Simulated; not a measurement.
# Simulated STM of honeycomb InAs on Ni(111), part 2 of 5

What would an STM show on honeycomb InAs on Ni(111) at several biases?

Plane-wave DFT, PBE-D3(BJ), built-in PAW (the session's first sound run).

So far, work function, upper face (eV): step 2 (relaxation) 3.70.

**3. Images and spectra**

This step: plane-wave DFT, PBE-D3(BJ), built-in PAW; Tersoff-Hamann images.

In the Tersoff-Hamann model the current follows the density of the states between the Fermi level and the bias, at the tip's place. That density is a faint tail, so the mesh is dense, empty bands are added and converged tightly, and narrow windows give the spectrum.

input.yaml

```yaml
crystal:
  lattice:
    - [4.36, 0.0, 0.0]
    - [-2.18, 3.7758707605, 0.0]
    - [0.0, 0.0, 26.0568188426]
  atoms:
    - { symbol: Ni, position: [0.0, 0.0, 0.3262101967], spin: 0.7 }
    - { symbol: Ni, position: [0.3333333333, 0.6666666667, 0.3262101967], spin: 0.7 }
    - { symbol: Ni, position: [0.6666666667, 0.3333333333, 0.3262101967], spin: 0.7 }
    - { symbol: Ni, position: [0.0, 0.33333333, 0.4042040976], spin: 0.7 }
    - { symbol: Ni, position: [0.33333333, 0.0, 0.4042040976], spin: 0.7 }
    - { symbol: Ni, position: [0.66666667, 0.66666667, 0.4042040976], spin: 0.7 }
    - { symbol: Ni, position: [0.0020696049, 0.6696618322, 0.4801541766], spin: 0.7 }
    - { symbol: Ni, position: [0.3303381678, 0.3324077727, 0.4801541766], spin: 0.7 }
    - { symbol: Ni, position: [0.6675922273, -0.0020696049, 0.4801541766], spin: 0.7 }
    - { symbol: Ni, position: [0.0, 0.0, 0.5578442294], spin: 0.7 }
    - { symbol: Ni, position: [0.3333333333, 0.6666666667, 0.5569834926], spin: 0.7 }
    - { symbol: Ni, position: [0.6666666667, 0.3333333333, 0.5546027816], spin: 0.7 }
    - { symbol: As, position: [0.6666666667, 0.3333333333, 0.6401575186] }
    - { symbol: In, position: [0.3333333333, 0.6666666667, 0.6685638661] }
magnetization:
  spin_polarized: true
kpoints:
  mp_grid: { grid: [18, 18, 1] }
hamiltonian:
  xc: pbe
  dispersion: d3bj
scf:
  occupations: { method: fermi_dirac, width: 0.05 }
  convergence: { dr2_threshold: 1.0e-09 }
  n_extra_bands: 28
efield:
  axis: 3
  dipole_correction: true
  ramp_position: 0.97
  ramp_width: 0.06
output:
  band_densities:
    - { e_range: [-0.3, 0] }
    - { e_range: [-1.0, 0] }
    - { e_range: [-2.0, 0] }
    - { e_range: [0, 0.3] }
    - { e_range: [0, 1.0] }
    - { e_range: [0, 2.0] }
    - { e_range: [-2.0, -1.8] }
    - { e_range: [-1.8, -1.6] }
    - { e_range: [-1.6, -1.4] }
    - { e_range: [-1.4, -1.2] }
    - { e_range: [-1.2, -1.0] }
    - { e_range: [-1.0, -0.8] }
    - { e_range: [-0.8, -0.6] }
    - { e_range: [-0.6, -0.4] }
    - { e_range: [-0.4, -0.2] }
    - { e_range: [-0.2, 0.0] }
    - { e_range: [0.0, 0.2] }
    - { e_range: [0.2, 0.4] }
    - { e_range: [0.4, 0.6] }
    - { e_range: [0.6, 0.8] }
    - { e_range: [0.8, 1.0] }
    - { e_range: [1.0, 1.2] }
    - { e_range: [1.2, 1.4] }
    - { e_range: [1.4, 1.6] }
    - { e_range: [1.6, 1.8] }
    - { e_range: [1.8, 2.0] }
  band_residual_tolerance: 0.0001
  dos: { projected: true, e_range: [-5, 4] }
  write_potential: true
  write_density: true
  volumetric_format: npy
```

Run with:

```bash
dft run input.yaml --threads 4 --pin off --max-ram 12288MiB --backend cpu --events-out ev --progress --plain --runs-dir out
```

Numbers of over 12 decimals in the logs are rounded to 6 here.

What it wrote:

```text
Warning: the band count 150 (scf.n_extra_bands) hosts the net moment |M| = 8.4000 μB (N_el = 244) but caps the reachable moment at 2·n_bands − N_el = 56.0000 μB, below the 152 bands that the automatic rule leaves for it — a moment growing past the seed, or the majority channel's smearing tail, pins there with fewer empty majority states than that count leaves; raise or omit scf.n_extra_bands unless the cap is intended
[...]
Crystal: 14 atoms, lattice volume = 428.968 Å³
Basis set: ecut = 420 eV, 8421 PW (Γ)
Bands: 150, of which v1, the nominal top of the filled ones, is band 122 counted from 1 (121 counted from 0)
Symmetry: 3 space group operations
k-points: 56 of 324 (time reversal used)
[...]
Starting moments: Σ|m| = 8.4 μB on 12 of 14 sites
[...]
SCF iter   1: F=—  HF=-80520.960102 eV  |F-HF|=—  |Δ(HF+E_count)|=         —  Δρ=2.65e-2 (↑1.71e-2 ↓2.65e-2)  dr2=3.42e1  dr2_m=1.16e0  M=9.210 μB ∫|m|=9.707 μB  β_m=1.00  ethr=3.10e-3  p=0.000 e·Å  D=4.25e-7 V/Å  ΔV_dip=-0.00 eV  dr2_dipole=8.94e0  V_vac-E_F(+/−)=6.95/6.95 eV  ⟨swp⟩=9.1  Hψ=80929  notcnv=0  defer=1045
[...]
SCF iter  19: F=-80532.640414 eV  HF=-80532.640414 eV  |F-HF|=2.18e-10  |Δ(HF+E_count)|=  1.89e-10  Δρ=1.62e-7 (↑9.86e-8 ↓1.62e-7)  dr2=1.26e-10  dr2_m=3.26e-11  M=7.300 μB ∫|m|=8.558 μB  ethr=1.00e-12  p=0.119 e·Å  D=5.04e-2 V/Å  ΔV_dip=-1.31 eV  dr2_dipole=1.37e-12  V_vac-E_F(+/−)=3.69/5.01 eV  ⟨swp⟩=15.7  Hψ=72206  notcnv=0
SCF 1 converged in 19 iterations: F = -80532.640414 eV  dr2 = 1.26e-10
[...]
SCF converged after 19 iterations
Magnetization: 7.3001 μB (125.6500 up, 118.3500 down)
Absolute magnetization: 8.5674 μB (∫|ρ↑−ρ↓|, with the PAW one-centre terms)
[...]
Per-site moments (μB) at R_I (Å): [(0.700515, 1.030615), (0.717757, 1.030615), (0.744133, 1.030615), (0.720944, 1.010139), (0.720944, 1.010139), (0.720944, 1.010139), (0.675215, 1.002604), (0.675215, 1.002604), (0.675215, 1.002604), (0.627720, 1.025914), (0.527790, 1.019866), (0.346580, 0.919580), (-0.00443931, 0.919580), (-0.014837, 1.082323)]
Free energy (F): -80532.640414 eV
[...]
Internal energy: -80532.463049 eV  (E = F + TS)
E sigma→0 (E₀):  -80532.551732 eV
Entropy (-TS):   -0.177365 eV (-12.669 meV/atom)
Fermi energy:    4.165563 eV
Dipole field:    D = 0.050356 V/Å  (p = 0.119376 e·Å, saw-weighted, corrected)
Work function:   Φ+ = 3.6930 eV   Φ− = 5.0052 eV
[...]
--- Band table (eV; the first three rows and the last of 112) ---
  k-point 0 ↑: bands = [... 118 lower, 3.3824, 3.3824, 3.3894, 3.5427, 3.5472, 3.5472, 3.5772, 3.5772, ... 24 higher]
  k-point 1 ↑: bands = [... 118 lower, 3.3769, 3.4009, 3.4117, 3.4636, 3.5253, 3.5439, 3.5675, 3.8654, ... 24 higher]
  k-point 2 ↑: bands = [... 118 lower, 3.3887, 3.4306, 3.4547, 3.4750, 3.5301, 3.5468, 3.6089, 4.2361, ... 24 higher]
  k-point 55 ↓: bands = [... 118 lower, 4.0416, 4.0472, 4.0918, 4.1288, 4.1296, 4.1419, 4.3831, 4.3859, ... 24 higher]
--- Band densities, each state counted as filled ---
  window                                       electrons  max residual (eV)  cut levels
  e_range: [-0.3, 0]                 0.666667 + 5.175926             2.6e-6           0
  e_range: [-1, 0]                 13.623457 + 17.401235             2.6e-6           0
  e_range: [-2, 0]                 30.851852 + 33.984568             2.6e-6           0
  e_range: [0, 0.3]                  0.703704 + 6.404321             1.1e-5           0
  e_range: [0, 1]                    2.543210 + 8.929012             4.4e-5           0
  e_range: [0, 2]                   4.938272 + 11.533951             4.4e-5           0
  e_range: [-2, -1.8]                3.608025 + 2.598765             2.3e-6           0
  e_range: [-1.8, -1.6]              2.620370 + 3.814815             2.3e-6           0
  e_range: [-1.6, -1.4]              3.324074 + 4.419753             2.3e-6           0
  e_range: [-1.4, -1.2]              3.101852 + 3.561728             2.3e-6           0
  e_range: [-1.2, -1]                4.574074 + 2.188272             2.3e-6           0
  e_range: [-1, -0.8]                3.913580 + 3.324074             2.3e-6           0
  e_range: [-0.8, -0.6]              6.067901 + 3.317901             2.3e-6           0
  e_range: [-0.6, -0.4]              2.450617 + 4.003086             2.3e-6           0
  e_range: [-0.4, -0.2]              0.709877 + 3.157407             2.3e-6           0
  e_range: [-0.2, 0]                 0.481481 + 3.598765             2.6e-6           0
  e_range: [0, 0.2]                  0.518519 + 4.472222             1.1e-5           0
  e_range: [0.2, 0.4]                0.574074 + 2.496914             1.1e-5           0
  e_range: [0.4, 0.6]                0.453704 + 0.709877             3.3e-5           0
  e_range: [0.6, 0.8]                0.552469 + 0.712963             4.4e-5           0
  e_range: [0.8, 1]                  0.444444 + 0.537037             3.9e-5           0
  e_range: [1, 1.2]                  0.314815 + 0.700617             1.7e-5           0
  e_range: [1.2, 1.4]                0.564815 + 0.388889             1.0e-5           0
  e_range: [1.4, 1.6]                0.401235 + 0.500000             1.2e-5           0
  e_range: [1.6, 1.8]                0.444444 + 0.589506             7.0e-6           0
  e_range: [1.8, 2]                  0.669753 + 0.425926             3.9e-5           0
```

It took 6.3 min on 4 threads of Intel Xeon Platinum 8488C (Sapphire Rapids), shared host; peak memory 6.9 GiB.

In the SCF lines HF is the Harris–Foulkes energy and dr2 the Hartree energy of the density residual, in eV; the loop may stop once dr2 is under the threshold and the program's other checks hold. Hψ counts applications of the Hamiltonian.

This step gave:

- energy at zero smearing: -80532.5517 eV
- total moment: 7.300 μB
- work function, upper face: 3.693 eV
- work function, lower face: 5.005 eV
- dipole along the normal: 0.1194 e·Å
- decay constant at -0.3 V: 1.026 Å⁻¹
- decay constant at -1 V: 1.065 Å⁻¹
- decay constant at -2 V: 1.091 Å⁻¹
- decay constant at +0.3 V: 1.034 Å⁻¹
- decay constant at +1 V: 0.9720 Å⁻¹
- decay constant at +2 V: 0.8456 Å⁻¹
- step between the vacuum levels: -1.312 eV

Tip height over the top atom over a1 and a2. Constant current at the density 7.025e-04 e/Å^3, sample bias +1 V.

Values in Å, 12 rows by 16 columns, each cell a mean:
```
2.60 2.69 2.81 2.92 3.02 3.09 3.13 3.15 3.15 3.12 3.06 2.98 2.87 2.75 2.64 2.58
2.72 2.84 2.97 3.07 3.16 3.21 3.24 3.25 3.22 3.17 3.10 3.00 2.88 2.75 2.66 2.64
2.87 3.00 3.11 3.20 3.26 3.30 3.31 3.30 3.26 3.19 3.10 2.98 2.86 2.74 2.70 2.75
2.98 3.10 3.20 3.27 3.32 3.34 3.33 3.30 3.24 3.16 3.05 2.93 2.81 2.73 2.75 2.85
3.06 3.16 3.24 3.30 3.33 3.33 3.31 3.26 3.18 3.08 2.96 2.84 2.75 2.73 2.81 2.93
3.09 3.18 3.24 3.28 3.29 3.28 3.24 3.18 3.08 2.97 2.84 2.74 2.69 2.74 2.85 2.97
3.08 3.15 3.19 3.21 3.21 3.17 3.12 3.04 2.93 2.81 2.70 2.64 2.66 2.75 2.86 2.98
3.02 3.07 3.10 3.10 3.08 3.04 2.97 2.88 2.78 2.68 2.61 2.60 2.65 2.74 2.85 2.94
2.92 2.95 2.96 2.94 2.91 2.86 2.80 2.73 2.67 2.63 2.62 2.63 2.67 2.73 2.80 2.86
2.79 2.80 2.79 2.78 2.76 2.74 2.73 2.72 2.72 2.71 2.71 2.71 2.72 2.73 2.74 2.77
2.64 2.64 2.66 2.69 2.73 2.77 2.82 2.85 2.87 2.87 2.85 2.82 2.78 2.73 2.69 2.66
2.56 2.59 2.66 2.75 2.84 2.92 2.97 3.01 3.02 3.01 2.97 2.91 2.83 2.74 2.65 2.58
```
Columns: a1 from 0 to 0.967; rows upwards: a2 from 0 to 0.967.

Tip height over the top atom over a1 and a2. Constant current at the density 1.568e-04 e/Å^3, sample bias +2 V, tip polarisation 0.4 along the up spin.

Ten even steps from '0' (4.34 Å) to '9' (4.66 Å), each cell a mean:
```
222233445556666666655544332222
223334556667777777665544332222
233445667778888877766544332222
334556678888998887766544332222
345567788999999887766543322223
445677889999999887765443322233
456778899999999887655433222233
556788999999998876654332222234
567788999999988766543222122334
567788999999887665432211112334
567788899888776554321111112344
566778888877665433211000112344
566777777766554322100000112334
556666666655443211000000112334
455555555544322110000000112334
444555444433221100000001112333
344444433322211100000011122233
333333332222211111111111222223
222222222222222222222222222222
222222222223333333333332222222
222222233333444444444333322222
222223334444555555544443332222
```
Columns: a1 from 0 to 0.967; rows upwards: a2 from 0 to 0.967.

Tip height over the top atom over a1 and a2. Constant current at the density 5.050e-06 e/Å^3, sample bias -0.3 V, tip polarisation 0.4 along the up spin.

Values in Å, 12 rows by 16 columns, each cell a mean:
```
4.41 4.43 4.45 4.48 4.51 4.53 4.54 4.55 4.55 4.54 4.52 4.49 4.47 4.44 4.42 4.41
4.43 4.46 4.49 4.52 4.55 4.57 4.58 4.58 4.57 4.56 4.53 4.50 4.47 4.44 4.42 4.42
4.47 4.50 4.53 4.56 4.59 4.60 4.61 4.60 4.59 4.56 4.53 4.50 4.47 4.44 4.43 4.44
4.50 4.53 4.56 4.59 4.61 4.62 4.62 4.60 4.58 4.55 4.52 4.49 4.46 4.45 4.45 4.47
4.52 4.55 4.58 4.60 4.61 4.62 4.61 4.59 4.56 4.53 4.50 4.47 4.45 4.45 4.46 4.49
4.53 4.56 4.58 4.60 4.60 4.60 4.58 4.56 4.53 4.50 4.47 4.45 4.45 4.45 4.47 4.50
4.53 4.55 4.56 4.57 4.57 4.56 4.54 4.52 4.49 4.47 4.45 4.44 4.44 4.46 4.48 4.50
4.51 4.52 4.53 4.53 4.53 4.51 4.50 4.48 4.46 4.44 4.44 4.43 4.44 4.45 4.47 4.49
4.48 4.49 4.49 4.49 4.48 4.47 4.46 4.45 4.44 4.44 4.44 4.44 4.44 4.45 4.46 4.47
4.45 4.45 4.45 4.45 4.45 4.45 4.45 4.45 4.45 4.45 4.45 4.45 4.45 4.45 4.45 4.45
4.42 4.42 4.42 4.43 4.44 4.45 4.46 4.47 4.48 4.48 4.47 4.47 4.46 4.44 4.43 4.42
4.41 4.41 4.42 4.44 4.46 4.48 4.50 4.51 4.51 4.51 4.50 4.48 4.46 4.44 4.42 4.41
```
Columns: a1 from 0 to 0.967; rows upwards: a2 from 0 to 0.967.

Tip height over the top atom over a1 and a2. Constant current at the density 4.379e-04 e/Å^3, sample bias -2 V.

Ten even steps from '0' (2.66 Å) to '9' (3.30 Å), each cell a mean:
```
001123345566677766665543321100
011234556677777777765543321100
122345667788888887766543321101
234456778889999888766543221111
344567788999999988766543221112
445678899999999988765443221223
456788999999999887765432222233
567788999999999877654332222234
567889999999998776544321122345
667889999999887765443211122345
667888999988877654332111122345
667788888887765543211000122345
566777777776654432110000122345
566667766665543321000000122345
455566555544332110000000122334
444555444433221100000001122333
333333333322211110000111122233
222222222222111111111111122222
111111111222222222222222221111
100111112223333333333332221111
000011122334444554444433221100
000012233445555665555443221100
```
Columns: a1 from 0 to 0.967; rows upwards: a2 from 0 to 0.967.

Density over a1 and a2. Constant height 4.5 Å over the top atom, sample bias -1 V, tip polarisation 0.4 along the up spin.

Ten even steps from '0' (1.14 × 1e-5 e/Å³) to '9' (1.90 × 1e-5 e/Å³), each cell a mean:
```
000011223344555555443322110000
000112334555666665544322110000
001223445667777766554322110000
112334566788888776554322110000
123345677889998876554321110001
233456788999998876543321111111
334567889999998776543221111112
345678899999988765433211111122
445678899999887654332111111123
456678899988776543321111111223
456677888877665433211100111223
455667777766544322110000111233
445566666555433221100000111223
344455554443322111000000111223
333344433332211100000000111222
222333322221111000000000111122
122222211111111000000001111111
111111111111111111111111111111
000000001111111111111111111000
000000001111222222222211110000
000000011122233333322221110000
000000112233344444333221110000
```
Columns: a1 from 0 to 0.967; rows upwards: a2 from 0 to 0.967.

Table of local density of states 4 A over the top atom by energy, zero at the Fermi level; values in e/(Å³ eV):

| energy (eV) | mean over the cell | over In (atom 14) | over As (atom 13) |
| --- | --- | --- | --- |
| -1.90 | 6.5e-6 | 1.2e-5 | 3.6e-6 |
| -1.70 | 2.7e-6 | 5.1e-6 | 1.6e-6 |
| -1.50 | 5.9e-6 | 1.1e-5 | 3.3e-6 |
| -1.30 | 7.5e-6 | 1.3e-5 | 4.5e-6 |
| -1.10 | 1.3e-5 | 2.4e-5 | 7.7e-6 |
| -0.90 | 2.3e-5 | 3.9e-5 | 1.5e-5 |
| -0.70 | 3.1e-5 | 5.1e-5 | 2.0e-5 |
| -0.50 | 6.0e-5 | 9.2e-5 | 4.4e-5 |
| -0.30 | 3.9e-5 | 5.9e-5 | 3.1e-5 |
| -0.10 | 6.3e-5 | 8.9e-5 | 5.2e-5 |
| 0.10 | 6.7e-5 | 1.1e-4 | 5.3e-5 |
| 0.30 | 7.9e-5 | 1.2e-4 | 6.3e-5 |
| 0.50 | 1.1e-4 | 1.7e-4 | 8.0e-5 |
| 0.70 | 1.2e-4 | 2.2e-4 | 8.2e-5 |
| 0.90 | 1.4e-4 | 2.2e-4 | 1.0e-4 |
| 1.10 | 1.6e-4 | 2.7e-4 | 1.0e-4 |
| 1.30 | 1.0e-4 | 1.9e-4 | 5.4e-5 |
| 1.50 | 1.2e-4 | 2.1e-4 | 5.7e-5 |
| 1.70 | 1.9e-4 | 3.0e-4 | 1.2e-4 |
| 1.90 | 6.1e-4 | 7.9e-4 | 4.9e-4 |

Table of spin polarisation of the vacuum states at 4 A by energy, zero at the Fermi level:

| energy (eV) | mean over the cell | over In (atom 14) | over As (atom 13) |
| --- | --- | --- | --- |
| -1.90 | -0.0891 | -0.0377 | -0.194 |
| -1.70 | -0.180 | -0.213 | -0.180 |
| -1.50 | -0.140 | -0.130 | -0.227 |
| -1.30 | 0.00498 | 0.00510 | 0.0637 |
| -1.10 | 0.736 | 0.725 | 0.684 |
| -0.90 | 0.487 | 0.411 | 0.580 |
| -0.70 | 0.0974 | -0.00100 | 0.244 |
| -0.50 | -0.522 | -0.554 | -0.432 |
| -0.30 | -0.0944 | -0.164 | 0.0260 |
| -0.10 | -0.0953 | -0.129 | -0.0468 |
| 0.10 | -0.0618 | 0.0500 | -0.166 |
| 0.30 | 0.0728 | 0.129 | 0.0201 |
| 0.50 | -0.115 | -0.217 | -0.0305 |
| 0.70 | 0.247 | 0.244 | 0.209 |
| 0.90 | -0.0925 | -0.0501 | -0.123 |
| 1.10 | -0.341 | -0.334 | -0.360 |
| 1.30 | 0.359 | 0.352 | 0.332 |
| 1.50 | -0.0244 | -0.0665 | 0.0376 |
| 1.70 | -0.164 | -0.186 | -0.135 |
| 1.90 | 0.482 | 0.473 | 0.504 |

States from -0.3 to 0 eV. The planar mean of the window's density by height over the top atom:

| height over the top atom (Å) | planar mean of the window's density (e/Å³) |
| --- | --- |
| 1.50 | 0.00169 |
| 1.75 | 0.00114 |
| 2.00 | 7.5e-4 |
| 2.25 | 4.7e-4 |
| 2.50 | 3.0e-4 |
| 2.75 | 1.8e-4 |
| 3.00 | 1.1e-4 |
| 3.25 | 6.9e-5 |
| 3.50 | 4.2e-5 |
| 3.75 | 2.5e-5 |
| 4.00 | 1.5e-5 |
| 4.25 | 9.1e-6 |
| 4.50 | 5.4e-6 |
| 4.75 | 3.2e-6 |
| 5.00 | 1.9e-6 |
| 5.25 | 1.1e-6 |
| 5.50 | 6.5e-7 |
| 5.75 | 3.8e-7 |
| 6.00 | 2.2e-7 |
| 6.25 | 1.3e-7 |
| 6.50 | 7.7e-8 |
| 6.75 | 4.5e-8 |
| 7.00 | 2.7e-8 |

Projected DOS per atom over height of the atomic layer and energy from the Fermi level. Layers: Ni3 Ni3 Ni3 Ni3 As In from below.

Values in states/eV, 22 rows by 6 columns, each cell a mean:
```
0.11 0.13 0.14 0.15 0.38 0.72
0.10 0.12 0.13 0.12 0.27 0.55
0.16 0.18 0.18 0.22 0.35 0.65
0.16 0.16 0.15 0.19 0.26 0.54
0.23 0.23 0.21 0.31 0.47 1.24
0.24 0.23 0.22 0.26 0.31 0.67
0.28 0.24 0.24 0.24 0.32 0.52
0.34 0.28 0.29 0.34 0.46 0.60
0.59 0.46 0.47 0.49 0.38 0.51
1.91 1.97 1.83 1.52 0.31 0.42
1.95 1.38 1.44 2.22 0.28 0.40
3.50 2.99 3.22 3.56 0.53 0.55
3.42 2.45 2.13 2.97 0.35 0.39
3.56 2.63 2.67 2.81 0.27 0.29
2.93 2.05 2.11 2.78 0.34 0.35
2.29 2.57 2.46 2.00 0.43 0.29
1.54 1.86 1.81 1.63 0.84 0.33
1.28 1.81 1.95 1.71 1.62 0.48
0.92 1.52 1.49 1.17 0.81 0.29
0.74 1.58 1.54 0.82 0.65 0.27
0.40 0.89 0.92 0.49 0.57 0.29
0.29 0.44 0.48 0.32 0.41 0.23
```
Columns: height of the atomic layer (Å) from 8.5 to 17.4 (not evenly spaced); rows upwards: energy from the Fermi level (eV) from -4.97 to 3.92.

Spin density in the ca plane at fractional y = 0.332, with atoms of Ni and As within 0.2 Å of it.

Ten even steps from '0' (0.0 e/Å³) to '9' (2.1 e/Å³), each cell a mean:
```
00025200000000000000000000000000000000000000
00000000000000000000000000000000000000000000
00000000000000020000000000000000000000000000
10000000000000151000000000000000000000000000
00000000000000010000000000000000000000000000
00000000000000000000000000000000000000000000
00000000146100000000000000000000000000000000
00000000168100000000000000000000000000000000
00000000011000000000000000000000000000000000
00001100000000000000000000000000000000000000
00039500000000000000000000000000000000000000
```
Columns run along c (16.0 Å, from fractional 0.35 to 0.96 of the cell), rows up along a (4.4 Å). Atoms in or near the plane, at fractional coordinates: Ni at (0.40, 0.00), Ni at (0.48, 0.33), Ni at (0.55, 0.67), As at (0.64, 0.67).

Band density in the ca plane at fractional y = 0.332, with atoms of Ni and As within 0.2 Å of it.

Ten steps, logarithmic in the rise over the least value, from '0' (0.0 Å⁻³) to '9' (1.1 Å⁻³), each cell a mean:
```
11368731111111111111111111111111111111111111
21124421111111232111121111111111111111111111
52111111111112575211111111111111111111111111
63111111111113797311101111111111111111111111
42111111111112575211111111111111111111111111
21111111344211222111111111111111111111111111
11111111489521111111111111111111111111111111
11111111589521111111111111111111111111111111
11122211356311111111111111111111111111111111
11256531122111111111111111111111111111111111
11379841111111111111111111111111111111111111
```
Columns run along c (16.0 Å, from fractional 0.35 to 0.96 of the cell), rows up along a (4.4 Å). Atoms in or near the plane, at fractional coordinates: Ni at (0.40, 0.00), Ni at (0.48, 0.33), Ni at (0.55, 0.67), As at (0.64, 0.67).

Band density in the ca plane at fractional y = 0.332, with atoms of Ni and As within 0.2 Å of it.

Values in Å⁻³, 6 rows by 16 columns, each cell a mean:
```
0.1 0.1 0.5 0.9 0.0 0.0 0.1 0.1 0.0 0.0 0.0 0.0 0.0 0.0 0.0 0.0
1.3 1.7 0.0 0.0 0.0 0.0 1.1 1.3 0.0 0.0 0.0 0.0 0.0 0.0 0.0 0.0
0.7 1.0 0.0 0.0 0.0 0.0 0.6 0.8 0.0 0.0 0.0 0.0 0.0 0.0 0.0 0.0
0.0 0.0 0.0 0.0 0.9 1.5 0.0 0.0 0.0 0.0 0.0 0.0 0.0 0.0 0.0 0.0
0.0 0.0 0.1 0.1 0.6 1.0 0.0 0.0 0.0 0.0 0.0 0.0 0.0 0.0 0.0 0.0
0.0 0.0 0.9 1.6 0.0 0.0 0.0 0.0 0.0 0.0 0.0 0.0 0.0 0.0 0.0 0.0
```
Columns run along c (16.0 Å, from fractional 0.29 to 0.91 of the cell), rows up along a (4.4 Å). Atoms in or near the plane, at fractional coordinates: Ni at (0.33, 0.67), Ni at (0.40, 0.00), Ni at (0.48, 0.33), Ni at (0.55, 0.67), As at (0.64, 0.67).

By hand: a state at energy E under a flat barrier decays with κ = 0.512 √(barrier in eV) Å⁻¹. For the window at +0.3 V the mean barrier is 3.69 − (+0.15) = 3.54 eV, so κ = 0.96 Å⁻¹ for states at the zone centre; the fit gives 1.03 Å⁻¹. It is larger, as for states with momentum along the surface, which decay faster.

Over the biases and setpoints the corrugation runs from 0.23 to 0.94 Å.

(Part 2 of 5 ends here.)

[Logs are printed without paths, hosts, clocks, repeated set-up lines and the standing remarks that a program may print on its own settings, such as how far it seeks lower states.]

[Hosts, paths, dates, database ids (printed as entryN), source tags and the programs' standing remarks are cut or masked in the printed files.]
